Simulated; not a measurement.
**CoSi2/CaF2/CoSi2: conductance against the thickness of the layer**

Aim: the conductance of CoSi2/CaF2/CoSi2 junctions as the barrier thickens. Both electrodes are CoSi2 fluorite(111); the barrier is CaF2 fluorite(111) (whole trilayers). In the first transport cell, after relaxation, the nearest pair of electrode and barrier is Si–F at 3.02 Å, along the normal, too long for a bond, at the lower face and Si–F at 3.02 Å, along the normal, too long for a bond, at the upper one. A gap without bonds adds to the barrier. All share a net of side 3.79 Å, which strains the lower electrode by +0.0 % and the barrier by -2.7 %, against typed lattice constants near PBE's. The first steps treat the bulk electrodes alone.

Calculated with an electronic-structure code; PBE DFT, plane waves, PAW files, in the first sound run; inputs show where later runs differ.

Report form: the programs' logs are mostly left out.

### 1. Starting point

Symmetry: Fm-3m, No. 225, cubic system. Conventional cell: a = 5.360 Å, b = 5.360 Å, c = 5.360 Å, α = 90.00°, β = 90.00°, γ = 90.00°. Nearest to Si lie 4 Co at 2.32 Å. Nearest to Co lie 8 Si at 2.32 Å. Farther neighbours are not listed.

Coordinates:

```cif
data_structure
_symmetry_space_group_name_H-M 'Fm-3m'
_symmetry_Int_Tables_number 225
_cell_length_a 5.3599
_cell_length_b 5.3599
_cell_length_c 5.3599
_cell_angle_alpha 90.000
_cell_angle_beta 90.000
_cell_angle_gamma 90.000
_cell_volume 153.99
loop_
_atom_site_label
_atom_site_type_symbol
_atom_site_symmetry_multiplicity
_atom_site_Wyckoff_symbol
_atom_site_fract_x
_atom_site_fract_y
_atom_site_fract_z
_atom_site_occupancy
Si1 Si 8 c 0.75000 0.75000 0.25000 1
Co1 Co 4 b 0.50000 0.50000 0.50000 1
```

### 2. Layer spacing of the electrode

The electrode is held to the junction's net and relaxed along the normal; its spacing is used for the ideal lead layers.

input.yaml

```yaml
crystal:
  lattice:
    - [3.79, 0.0, 0.0]
    - [-1.895, 3.2822362803, 0.0]
    - [0.0, 0.0, 9.283950671]
  atoms:
    - { symbol: Si, position: [0.0, 0.0, 0.0] }
    - { symbol: Co, position: [0.3333333333, 0.6666666667, 0.0833333333] }
    - { symbol: Si, position: [0.6666666667, 0.3333333333, 0.1666666667] }
    - { symbol: Si, position: [0.3333333333, 0.6666666667, 0.3333333333] }
    - { symbol: Co, position: [0.6666666667, 0.3333333333, 0.4166666667] }
    - { symbol: Si, position: [0.0, 0.0, 0.5] }
    - { symbol: Si, position: [0.6666666667, 0.3333333333, 0.6666666667] }
    - { symbol: Co, position: [0.0, 0.0, 0.75] }
    - { symbol: Si, position: [0.3333333333, 0.6666666667, 0.8333333333] }
kpoints:
  mp_grid: { grid: [12, 12, 3] }
scf:
  occupations: { method: fermi_dirac, width: 0.1 }
  max_iter: 150
hamiltonian:
  xc: pbe
relax:
  f_tol: 0.01
  max_steps: 40
  cell: { fix: [a, b, angles] }
```

Run with:

```bash
dft run input.yaml --threads 8 --pin off --max-ram 24576MiB --backend cpu --events-out ev --progress --plain --runs-dir out
```

Elapsed: 11 s, on 8 threads of Arm Neoverse V1, shared host; peak memory 0.71 GiB.

This run has no spin polarisation, although Co can carry a moment.

Little changed from the start: no atom moved by 0.005 Å and no cell edge by 0.1 %.

Numbers from this step:

| Quantity | Value |
| --- | --- |
| free energy | -19197.5981 eV |
| Fermi energy | 12.86 eV |
| pressure | 0.2106 GPa |

### 3. Relaxing the interfaces

System of this step: CoSi2/CaF2/CoSi2. The cell holds 17 atoms: 6 Si, 2 Co, 6 F and 3 Ca. Cell: a = 3.790 Å, b = 3.790 Å, c = 33.754 Å, α = 90.0°, β = 90.0°, γ = 120.0°. Vacuum lies along c.

The starting distances are typed guesses, too rough for a quantity that is exponential in distance. A short slab in vacuum serves: only the barrier and the layers next to it are taken over, and later cells can add or drop layers in the barrier's middle. The dipole correction removes the field that unlike faces would set up across the vacuum.

input.yaml

```yaml
crystal:
  lattice:
    - [3.79, 0.0, 0.0]
    - [-1.895, 3.2822362803, 0.0]
    - [0.0, 0.0, 33.7539868031]
  atoms:
    - { symbol: Si, position: [0.33333333, 0.66666667, 0.2370090398] }
    - { symbol: Si, position: [0.0, 0.0, 0.2828502946] }
    - { symbol: Co, position: [0.33333333, 0.66666667, 0.3057709221] }
    - { symbol: Si, position: [0.66666667, 0.33333333, 0.3286915495] }
    - { symbol: F, position: [0.66666667, 0.33333333, 0.3799447543] }
    - { symbol: Ca, position: [0.0, 0.0, 0.4039558035] }
    - { symbol: F, position: [0.33333333, 0.66666667, 0.4279668526] }
    - { symbol: F, position: [0.0, 0.0, 0.4759889509] }
    - { symbol: Ca, position: [0.33333333, 0.66666667, 0.5] }
    - { symbol: F, position: [0.66666667, 0.33333333, 0.5240110491] }
    - { symbol: F, position: [0.33333333, 0.66666667, 0.5720331474] }
    - { symbol: Ca, position: [0.66666667, 0.33333333, 0.5960441965] }
    - { symbol: F, position: [0.0, 0.0, 0.6200552457] }
    - { symbol: Si, position: [0.0, 0.0, 0.6713084505] }
    - { symbol: Co, position: [0.33333333, 0.66666667, 0.6942290779] }
    - { symbol: Si, position: [0.66666667, 0.33333333, 0.7171497054] }
    - { symbol: Si, position: [0.33333333, 0.66666667, 0.7629909602] }
kpoints:
  mp_grid: { grid: [8, 8, 1] }
scf:
  occupations: { method: fermi_dirac, width: 0.1 }
  max_iter: 150
hamiltonian:
  xc: pbe
efield:
  axis: 3
  dipole_correction: true
relax:
  f_tol: 0.04
  max_steps: 60
output:
  forces: true
```

It took 59 s on 8 threads; peak memory 1.6 GiB.

Relaxation path:

```csv
step,energy less that of the first step (eV),largest force component (eV/Å)
1,0.0000,3.0226
2,-0.2999,2.0604
3,-0.7731,0.8878
4,-1.0389,0.3916
5,-1.1842,0.1184
6,-1.2620,0.1007
7,-1.3133,0.0595
8,-1.3427,0.0320
9,-1.3540,0.0175
10,-1.3551,0.0285
11,-1.3550,0.0514
12,-1.3553,0.0006
```

Relaxation step 11 was tried and not accepted.

The run keeps the 6 symmetry operations that it works with, so distortions that break them were not tested.

The atoms that moved most (Å):

```csv
atom,dx,dy,dz,length
Si16,0.000,0.000,1.368,1.368
Si2,0.000,0.000,-1.368,1.368
Si14,0.000,0.000,1.358,1.358
Si4,0.000,0.000,-1.358,1.358
Co15,0.000,0.000,1.256,1.256
Co3,0.000,0.000,-1.256,1.256
Si17,0.000,0.000,1.201,1.201
Si1,0.000,0.000,-1.201,1.201
```

This step gave:

| Item | Value |
| --- | --- |
| free energy | -24384.1732 eV |
| Fermi energy | 2.918 eV |

The largest force component on a free atom ends at 6.0e-4 eV/Å. At one or more of this run's solves the program warned of density in the dipole ramp over its bound, where dipole, forces and levels can be off.

### 4. Transmission over a wide range of energy

This step: PBE DFT, plane waves, PAW files; ballistic transmission by layer matching between semi-infinite leads.

System of this step: CoSi2/CaF2/CoSi2. The cell holds 61 atoms: 18 Co, 34 Si, 6 F and 3 Ca. Cell: a = 3.790 Å, b = 3.790 Å, c = 79.089 Å, α = 90.0°, β = 90.0°, γ = 120.0°. Regions: left electrode, 26 atoms (9 Co and 17 Si); barrier, 9 atoms (6 F and 3 Ca); right electrode, 26 atoms (17 Si and 9 Co). Vacuum lies along c.

The relaxed core is set between ideal electrode layers (this cell holds 9 atomic planes between the electrodes; where that differs from the relaxed slab, whole periods were copied in or cut out without a new relaxation), which the solver continues as semi-infinite leads. A wide energy window on a coarse mesh (12×12) shows where the Fermi level lies against the barrier's bands; the projected density of states shows how far the metals' states reach in.

input.yaml

```yaml
crystal:
  lattice:
    - [3.79, 0.0, 0.0]
    - [-1.895, 3.2822362803, 0.0]
    - [0.0, 0.0, 79.0894882917]
  atoms:
    - { symbol: Co, position: [0.66666667, 0.33333333, 0.0885073371] }
    - { symbol: Si, position: [0.0, 0.0, 0.0982560723] }
    - { symbol: Si, position: [0.66666667, 0.33333333, 0.1178489819] }
    - { symbol: Co, position: [0.0, 0.0, 0.1275977171] }
    - { symbol: Si, position: [0.33333333, 0.66666667, 0.1373464522] }
    - { symbol: Si, position: [0.0, 0.0, 0.1569393619] }
    - { symbol: Co, position: [0.33333333, 0.66666667, 0.1666880971] }
    - { symbol: Si, position: [0.66666667, 0.33333333, 0.1764368322] }
[... 49 atom lines left out ...]
    - { symbol: Co, position: [0.66666667, 0.33333333, 0.8724022829] }
    - { symbol: Si, position: [0.0, 0.0, 0.8821510181] }
    - { symbol: Si, position: [0.66666667, 0.33333333, 0.9017439277] }
    - { symbol: Co, position: [0.0, 0.0, 0.9114926629] }
kpoints:
  mp_grid: { grid: [8, 8, 1] }
scf:
  occupations: { method: fermi_dirac, width: 0.1 }
  max_iter: 150
hamiltonian:
  xc: pbe
output:
  transmission:
    kmesh: [12, 12]
    e_range: [-2, 3]
    de: 0.1
    leads: [[11, 14], [47, 50]]
  dos: { projected: true, e_range: [-6, 5], de: 0.05 }
  write_potential: true
  write_density: true
  volumetric_format: npy
  elf: true
```

Elapsed: 3.2 min, on 8 threads; peak memory 13 GiB; 23 min of CPU time.

Numbers from this step:

| Item | Value |
| --- | --- |
| free energy | -124225.7829 eV |
| Fermi energy | 8.786 eV |
| level to which the leads are filled | 0 eV from the Fermi level |
| transmission at the Fermi level (a spin, zone mean) | 5.06e-8 |
| channels of the lower lead | 1.271 |
| channels of the upper lead | 1.271 |
| potential step in the lower lead | 6.9 meV |
| potential step in the upper lead | 6.9 meV |

One spin. The transmission, zone mean by energy, zero at the Fermi level:

energy (eV), log10 transmission, zone mean and a bar from the least value:
```
    -2.00       -7.4 #####
    -1.80       -7.3 #####
    -1.50       -6.8 #########
    -1.30       -8.2 
    -1.00       -7.9 ##
    -0.80       -7.8 ###
    -0.60       -7.7 ###
    -0.30       -7.3 #####
    -0.10       -7.3 ######
     0.00       -7.3 ######
     0.10       -7.3 ######
     0.40       -7.1 #######
     0.60       -7.0 ########
     0.90       -7.0 ########
     1.10       -6.8 #########
     1.30       -6.4 ###########
     1.60       -6.2 #############
     1.80       -5.3 ###################
     2.00       -5.4 ##################
     2.30       -5.2 ###################
     2.50       -4.7 #######################
     2.70       -3.6 ##############################
     2.80       -4.6 ########################
     3.00       -4.3 #########################
```

One spin. Open channels, zone mean, lower lead = upper lead against energy, zero at the Fermi level:

energy (eV), open channels, zone mean, lower lead = upper lead and a bar from the least value:
```
    -2.00       1.49 ####################
    -1.80       2.04 ##############################
    -1.70       2.04 ##############################
    -1.50       1.28 ################
    -1.30       1.51 ####################
    -1.10       1.67 #######################
    -1.00       1.63 ######################
    -0.80       1.67 #######################
    -0.60       1.88 ###########################
    -0.40       1.81 ##########################
    -0.30       1.65 #######################
    -0.10       1.35 #################
     0.00       1.27 ################
     0.10       1.23 ###############
     0.20       1.15 #############
     0.40       1.02 ###########
     0.60       0.90 #########
     0.80       0.69 #####
     0.90       0.60 ###
     1.10       0.56 ##
     1.30       0.64 ####
     1.40       0.43 
     1.60       0.60 ###
     1.80       0.88 ########
     2.00       1.30 ################
     2.10       1.47 ###################
     2.30       1.84 ##########################
     2.50       1.80 #########################
     2.70       1.35 #################
     2.80       1.23 ###############
     3.00       0.88 ########
```

Transmission over k1 and k2. At 0.0000 eV from the Fermi level.

Ten even steps from '0' (0.00 × 1e-7) to '9' (6.11 × 1e-7):
```
000000000000
000000000000
000011000000
000122210000
000126621000
000026962000
000012662100
000001222100
000000011000
000000000000
000000000000
000000000000
```
Columns: k1 (b1) from -0.5 to 0.417; rows upwards: k2 (b2) from -0.5 to 0.417.

Open channels of the lower lead over k1 and k2. At 0.0000 eV from the Fermi level.

Ten even steps from '0' (0.00) to '9' (3.00):
```
033333300000
336636633000
336666663300
333699963330
036699996630
036699999663
003669999663
303336999633
300336666663
300033663663
000000333333
003330003330
```
Columns: k1 (b1) from -0.5 to 0.417; rows upwards: k2 (b2) from -0.5 to 0.417.

Projected DOS an atom over height of the atomic layer and energy from the Fermi level. Layers: Co Si Si Co Si Si Co Si Si Co Si Si Co Si Si Co Si Si Co Si Si Co Si Si Co Si F Ca F F Ca F F Ca F Si Co Si Si Co Si Si Co Si Si Co Si Si Co Si Si Co Si Si Co Si Si Co Si Si Co; projections on atoms miss part of the total, and the computed bands can run out at the top of the range; a column is the mean of 4 neighbouring layers, the last of those left over.

Values in states/eV, 22 rows by 16 columns, each cell a mean:
```
0.29 0.33 0.34 0.28 0.32 0.32 0.24 0.12 0.19 0.29 0.32 0.33 0.28 0.34 0.34 0.17
0.39 0.47 0.46 0.41 0.42 0.51 0.30 0.06 0.22 0.44 0.45 0.44 0.43 0.48 0.44 0.19
0.26 0.47 0.59 0.61 0.63 0.56 0.24 0.02 0.14 0.51 0.62 0.62 0.58 0.52 0.33 0.10
0.44 0.36 0.22 0.23 0.21 0.23 0.15 0.01 0.11 0.23 0.20 0.22 0.24 0.30 0.47 0.38
0.43 0.40 0.38 0.31 0.39 0.45 0.19 0.00 0.12 0.40 0.41 0.35 0.34 0.40 0.40 0.53
0.62 0.50 0.57 0.61 0.59 0.48 0.20 0.00 0.11 0.45 0.56 0.61 0.58 0.53 0.54 0.76
0.39 0.31 0.30 0.33 0.28 0.29 0.31 0.00 0.18 0.36 0.28 0.28 0.34 0.30 0.35 0.47
0.33 0.11 0.10 0.10 0.10 0.12 0.22 0.00 0.13 0.18 0.10 0.10 0.10 0.10 0.23 0.55
0.33 0.14 0.15 0.16 0.15 0.13 0.09 0.00 0.04 0.14 0.14 0.15 0.16 0.15 0.21 0.62
0.41 0.23 0.24 0.28 0.25 0.27 0.24 0.00 0.11 0.34 0.24 0.25 0.28 0.23 0.26 0.80
1.02 0.49 0.46 0.54 0.46 0.46 0.46 0.00 0.18 0.65 0.46 0.44 0.55 0.49 0.47 2.59
1.84 0.67 0.71 1.02 0.73 0.65 0.54 0.00 0.14 0.94 0.73 0.71 1.02 0.68 0.55 5.57
1.92 0.82 0.81 1.37 0.78 0.81 1.09 0.00 0.11 1.74 0.78 0.79 1.39 0.82 0.92 4.18
1.70 1.29 1.25 2.33 1.28 1.31 0.98 0.00 0.12 2.12 1.28 1.27 2.31 1.29 1.30 1.83
0.83 0.64 0.66 1.08 0.64 0.67 0.76 0.00 0.20 1.17 0.64 0.65 1.09 0.61 0.73 0.75
0.84 0.53 0.51 0.74 0.50 0.46 0.44 0.00 0.14 0.67 0.51 0.52 0.72 0.53 0.73 0.75
0.80 0.54 0.54 0.67 0.55 0.54 0.30 0.00 0.09 0.64 0.56 0.53 0.68 0.56 0.76 0.53
0.77 0.93 0.96 1.09 0.95 0.96 0.58 0.43 0.51 1.01 0.94 0.96 1.09 0.93 0.88 0.32
0.37 0.58 0.58 0.64 0.58 0.56 1.44 2.20 2.16 0.55 0.58 0.59 0.62 0.58 0.48 0.13
0.26 0.42 0.44 0.41 0.43 0.39 1.00 1.58 1.22 0.35 0.43 0.42 0.42 0.43 0.34 0.10
0.19 0.26 0.24 0.22 0.24 0.29 0.51 1.77 1.25 0.26 0.25 0.25 0.22 0.25 0.25 0.07
0.18 0.29 0.27 0.25 0.26 0.27 0.26 2.22 0.92 0.22 0.27 0.27 0.25 0.28 0.25 0.06
```
Columns: height of the atomic layer (Å) from 8.55 to 72.1 (not evenly spaced); rows upwards: energy from the Fermi level (eV) from -6 to 5.

ELF in the ca plane at fractional y = 0.000, with atoms of Si and Co and Ca and F within 0.2 Å of it. It is the smooth field of the valence electrons, not physical close to the nuclei.

Ten even steps from '0' (0.00) to '9' (0.96), each cell a mean:
```
25872375223421000000278888227778730000001587
22322365456642110000037885005787400000000267
43234445566554431000001220001332000000000013
55555433444456763001220001210000000100100000
46665332333457874002331002420000100100110000
56665433333457763001331002310000000100110000
54445444555555652000100000000110000000000001
32222455567543321000014652003665200000000136
23652365335531100000168887116888620000001478
26983375332321000000288888328757730000002686
```
Columns run along c (16.0 Å, from fractional 0.35 to 0.55 of the cell), rows up along a (3.8 Å). Atoms in or near the plane, at fractional coordinates: Co at (0.36, 0.00), Si at (0.39, 0.00), Ca at (0.46, 0.00), F at (0.49, 0.00), F at (0.55, 0.00).

Electrostatic potential energy in the ca plane at fractional y = 0.000, with atoms of Si and Co and Ca and F within 0.2 Å of it. With pseudopotentials it is smooth inside the atoms' cores, unlike the true potential.

Ten even steps from '0' (-50 eV) to '9' (13 eV), each cell a mean:
```
20048840026861015899999999740026895236999999
64478974468985457999999999874458999779999999
88889998889998888999999999988889999999999999
99999999999999999889999999999999999998899999
99999888988899998888999999999999999988889999
99999889988999998889999999999999999998889999
98999999999999999999999999998899999999999999
76789987679987678999999999986678999999999999
41258852137873126899999999852137997448999999
10037730016850004899999999730016894225999999
```
Columns run along c (16.0 Å, from fractional 0.33 to 0.53 of the cell; values clipped at the 3rd and 97th percentile), rows up along a (3.8 Å). Atoms in or near the plane, at fractional coordinates: Si at (0.33, 0.00), Co at (0.36, 0.00), Si at (0.39, 0.00), Ca at (0.46, 0.00), F at (0.49, 0.00).

Valence density in the ca plane at fractional y = 0.000, with atoms of Si and Co and Ca and F within 0.2 Å of it. It is the smooth field of the valence electrons, not physical close to the nuclei.

Ten steps, logarithmic in the rise over the least value, from '0' (0 e/Å³) to '9' (42 e/Å³), each cell a mean:
```
52000000000356410001100100000001100111378631
21000000000123200000111110000001111111134311
00000000000000000000111110000011111101111111
00000000000000000000001111101111110000111110
00000000000000000000001111111111110000111110
00000000000000000000001111111111110000111110
00000000000000000000011111000011111000111110
10000000000011100000111110000001111111122211
42000000000245310001111100000001111111256521
63000000001367520001000100000001100111389831
```
Columns run along c (16.0 Å, from fractional 0.49 to 0.70 of the cell), rows up along a (3.8 Å). Atoms in or near the plane, at fractional coordinates: F at (0.55, 0.00), Si at (0.59, 0.00), Si at (0.65, 0.00), Co at (0.68, 0.00).

At the Fermi level the transmission is 5.1e-8, as a zone mean for one spin on this coarse mesh. At the Fermi level the layers of this cell's barrier hold from 2.9e-5 to 0.013 states an eV and atom. In the worse lead the potential repeats within 6.9 meV, which the program lets pass.

[end of part 1 of 2]

[Logs are printed without paths, hosts, clocks, repeated set-up lines and the standing remarks that a program may print on its own settings, such as how far it seeks lower states.]

[Hosts, paths, dates, database ids (printed as entryN), source tags and the programs' standing remarks are cut or masked in the printed files.]
